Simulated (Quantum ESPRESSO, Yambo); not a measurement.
# Excitons of SnSeS (1T monolayer (Janus)): kernels and approximations, part 4 of 4

Wanted: excitons and ε₂ of SnSeS (1T monolayer (Janus)).

Quantum ESPRESSO 7.5 and Yambo 5.3.0; PBE and many-body steps on it, plane waves. Known limits of the many-body steps: not at the basis limit; exchange with frozen shells missing; no spin-orbit coupling; bindings not settled in the k mesh.

So far. Step 15 (k mesh (9×9×1)): The lowest state lies at 1.848 eV, 0.923 eV under the direct gap. Step 16 (Empty states on the mesh, 12×12×1 mesh, 40 bands): On this mesh the gap is 0.956 eV.

## 18. k mesh (12×12×1)

This step: Bethe-Salpeter equation on PBE with a scissors shift, plane waves, norm-conserving pseudopotentials.

File bse11.in:

```
optics
bss
bse
em1s
dipoles
rim_cut
rim_w
RandQpts= 3000000
RandGvec= 100 RL
CUTGeo= "slab z"
RandGvecW= 9 RL
Chimod= "HARTREE"
BSKmod= "SEX"
BSEmod= "resonant"
BSSmod= "h"
BSENGexx= 30 Ry
BSENGBlk= 4 Ry
% BSEQptR
 1 | 1 |
%
% BSEBands
 14 | 19 |
%
% BEnRange
 0 | 6 | eV
%
% BDmRange
 0.1 | 0.1 | eV
%
BEnSteps= 121
% BLongDir
 1 | 0 | 0 |
%
% BndsRnXs
 1 | 40 |
%
NGsBlkXs= 4 Ry
% LongDrXs
 1 | 1 | 0 |
%
% KfnQP_E
 1.373 | 1.0 | 1.0 |
%
BSHayTrs= -0.02
```

Started as:

```console
$ OMP_NUM_THREADS=1 mpirun -n 4 yambo -F bse11.in -J bse11 -C bse11 > bse11.log
```

What it wrote:

```text
 Yambo, version 5.3.0

 [02] CORE Variables Setup
 =========================

  [... cell, symmetries and grids as in the set-up ...]

  [02.05] Energies & Occupations
  ==============================

  [X] === General ===
  [X] Electronic Temperature                        :  0.000000  0.000000 [eV K]
  [X] Bosonic    Temperature                        :  0.000000  0.000000 [eV K]
  [X] Finite Temperature mode                       : no
  [X] El. density                                   :  0.19299E+24 [cm-3]
[...]
< -Wc [G = 9,G`=0] >-0.449821E-5  0.00000

    [09.01.05.04] Screened interaction header I/O
    =============================================

    [09.01.05.05] Main kernel loop
    ==============================

    [09.01.05.06] Wave-Function Phases
    ==================================

    [BSE] WF phases found       :  88.01170 [o/o]

   [09.01.06] BSE solver(s) @q1
   ============================

   [09.01.07] Haydock Solver in the optics basis @q1 using the hermitian scheme
   ============================================================================

   Accuracy (requested)      : -0.020000 [o/o]
   Iterations                :   45

 [12] Game Over & Game summary
```

This step gave:

- transitions in the window: 720
- direct gap of the transition levels: 2.727 eV

The Im polarisability of the sheet has structure finer than the step of the table below, so its rows give means over 0.2 eV, whole bins alone (the curve runs from 0 to 6 eV). Peaks (eV: height): BSE 3.20: 9.95, 3.85: 22.4; no electron-hole interaction 4.40: 7.12, 5.00: 13.5.

Sheet polarisability (bohr); field along x; broadening 0.1 eV; transition window only. Limits: finite bands, cutoff and mesh; exchange with frozen shells missing; no spin-orbit coupling; exciton not shown settled in the k mesh. Im polarisability of the sheet against photon energy; means over each step:

| photon energy (eV) | BSE | no electron-hole interaction |
| --- | --- | --- |
| 0.2 | 0.0684 | 0.0369 |
| 0.4 | 0.0791 | 0.0408 |
| 0.6 | 0.0928 | 0.0455 |
| 0.8 | 0.111 | 0.0511 |
| 1.0 | 0.137 | 0.0579 |
| 1.2 | 0.176 | 0.0664 |
| 1.4 | 0.243 | 0.0773 |
| 1.6 | 0.394 | 0.0915 |
| 1.8 | 1.02 | 0.111 |
| 2.0 | 1.92 | 0.140 |
| 2.2 | 2.91 | 0.189 |
| 2.4 | 3.86 | 0.289 |
| 2.6 | 3.23 | 0.639 |
| 2.8 | 3.05 | 1.57 |
| 3.0 | 5.27 | 2.34 |
| 3.2 | 8.69 | 2.86 |
| 3.4 | 6.85 | 3.00 |
| 3.6 | 11.2 | 2.83 |
| 3.8 | 18.2 | 4.22 |
| 4.0 | 12.6 | 4.67 |
| 4.2 | 6.54 | 4.13 |
| 4.4 | 3.83 | 6.42 |
| 4.6 | 3.39 | 6.94 |
| 4.8 | 2.77 | 11.3 |
| 5.0 | 2.22 | 13.0 |
| 5.2 | 1.88 | 9.80 |
| 5.4 | 2.90 | 7.17 |
| 5.6 | 3.18 | 4.73 |
| 5.8 | 1.62 | 4.19 |

The window of bands is narrower than in the first exciton run, so this row is not like for like with it.

## 19. The runs together

| run | mesh | transitions | broadening (eV) | direct gap (eV) | lowest state (eV) | binding (eV) | tallest peak (eV) | height |
| --- | --- | --- | --- | --- | --- | --- | --- | --- |
| excitons | 6×6×1 | 720 | 0.1 | 2.727 | 1.721 | 1.006 | 3.65 | 38.2 |
| levels from G0W0 | 6×6×1 | 360 | 0.1 | 2.727 | 1.725 | 1.002 | 3.70 | 43.5 |
| triplet (no exchange term) | 6×6×1 | 360 | 0.1 | 2.727 | 1.681 | 1.046 | - | - |
| beyond Tamm-Dancoff | 6×6×1 | 360 | 0.1 | 2.727 | 1.723 | 1.004 | 3.65 | 35.3 |
| finite momentum (q 2) | 6×6×1 | 180 | 0.1 | - | 1.623 | - | - | - |
| finite momentum (q 3) | 6×6×1 | 180 | 0.1 | - | 1.411 | - | 5.60 | 0.911 |
| RPA with local fields (no direct term) | 6×6×1 | 720 | 0.1 | 2.727 | - | - | 6.05 | 21.4 |
| k mesh (9×9×1) | 9×9×1 | 810 | 0.1 | 2.772 | 1.848 | 0.923 | 3.80 | 32.3 |
| k mesh (12×12×1) | 12×12×1 | 720 | 0.1 | 2.727 | - | - | 3.85 | 22.4 |

## 20. Results

| Item | Value |
| --- | --- |
| excitons | lowest state 1.721 eV (not settled in the k mesh) |
| levels from G0W0 | lowest state 1.725 eV (not settled in the k mesh) |
| triplet (no exchange term) | lowest state 1.681 eV (not settled in the k mesh) |
| beyond Tamm-Dancoff | lowest state 1.723 eV (not settled in the k mesh) |
| finite momentum (q 2) | lowest state 1.623 eV (not settled in the k mesh) |
| finite momentum (q 3) | lowest state 1.411 eV (not settled in the k mesh) |
| RPA with local fields (no direct term) | tallest peak 6.0 eV |
| k mesh (9×9×1) | lowest state 1.848 eV (not settled in the k mesh) |
| k mesh (12×12×1) | tallest peak 3.9 eV |

In words: On the 6×6×1 mesh the lowest exciton lies at 1.721 eV, 1.006 eV below the direct gap. That state is dark or weak; the first strong one lies at 1.745 eV. Bindings below are those of the lowest state. Levels from G0W0, against «excitons (6×6×1)»: the lowest state stays within 0.01 eV (keys changed: BSEBands, BEnSteps, BEnRange, KfnQP_E and the band window). Triplet (no exchange term), against «excitons (6×6×1)»: the lowest state moves by −0.040 eV (keys changed: BSEBands, BSENGexx, BEnSteps, BEnRange and the band window). Triplets are dark. Beyond Tamm-Dancoff, against «excitons (6×6×1)»: the lowest state stays within 0.01 eV (keys changed: BSEBands, BSEmod, BEnSteps, BEnRange and the band window). Finite momentum (q 2), against «excitons (6×6×1)»: the lowest state moves by −0.098 eV (keys changed: BSEBands, BSEQptR, BEnSteps, BEnRange and the band window). Finite momentum (q 3), against «excitons (6×6×1)»: the lowest state moves by −0.310 eV (keys changed: BSEBands, BSEQptR, BEnSteps, BEnRange and the band window). RPA with local fields (no direct term), against «excitons (6×6×1)»: the tallest peak goes from 3.65 eV to 6.05 eV (keys changed: BSKmod, BSSmod and BSHayTrs). k mesh (9×9×1), against «excitons (6×6×1)»: the lowest state moves by +0.127 eV (keys changed: BndsRnXs, NGsBlkXs, BSEBands, BSENGBlk, BEnSteps, BEnRange, the mesh and the band window). k mesh (12×12×1), against «k mesh (9×9×1)»: the tallest peak goes from 3.80 eV to 3.85 eV (keys changed: BSEBands, BSSmod, BEnSteps, BEnRange, BSHayTrs, the mesh and the band window). A rigid shift treats all transitions alike. In the G0W0 table the openings from the upper filled bands to the empty bands at the same k run from +0.98 to +1.60 eV (median +1.42), where the shift is +1.37 eV, so peaks stand off by such differences. Lines within a few meV of each other can be one level split by numerical noise, or distinct levels. Screening is static and electronic alone, and only transitions inside the band window count. The norm-conserving file of at least one element keeps a d shell over frozen s and p shells of the same row. Exchange with those shells is missing from the self-energy, an error of 0.3 to 0.9 eV in cases checked, whose sign depends on which edge lies on those atoms. The many-body steps are scalar-relativistic: spin-orbit coupling is not in them.

[Paths, hosts, dates, memory and timing lines, banners, echoed tables and standing remarks are left out of the program output.]

[Logs are printed without paths, hosts, clocks, repeated set-up lines and the standing remarks that a program may print on its own settings, such as how far it seeks lower states.]

[Runs of the session that timed out or met a known fault of the program may be left out.]

[Hosts, paths, dates, database ids (printed as entryN), source tags and the programs' standing remarks are cut or masked in the printed files.]
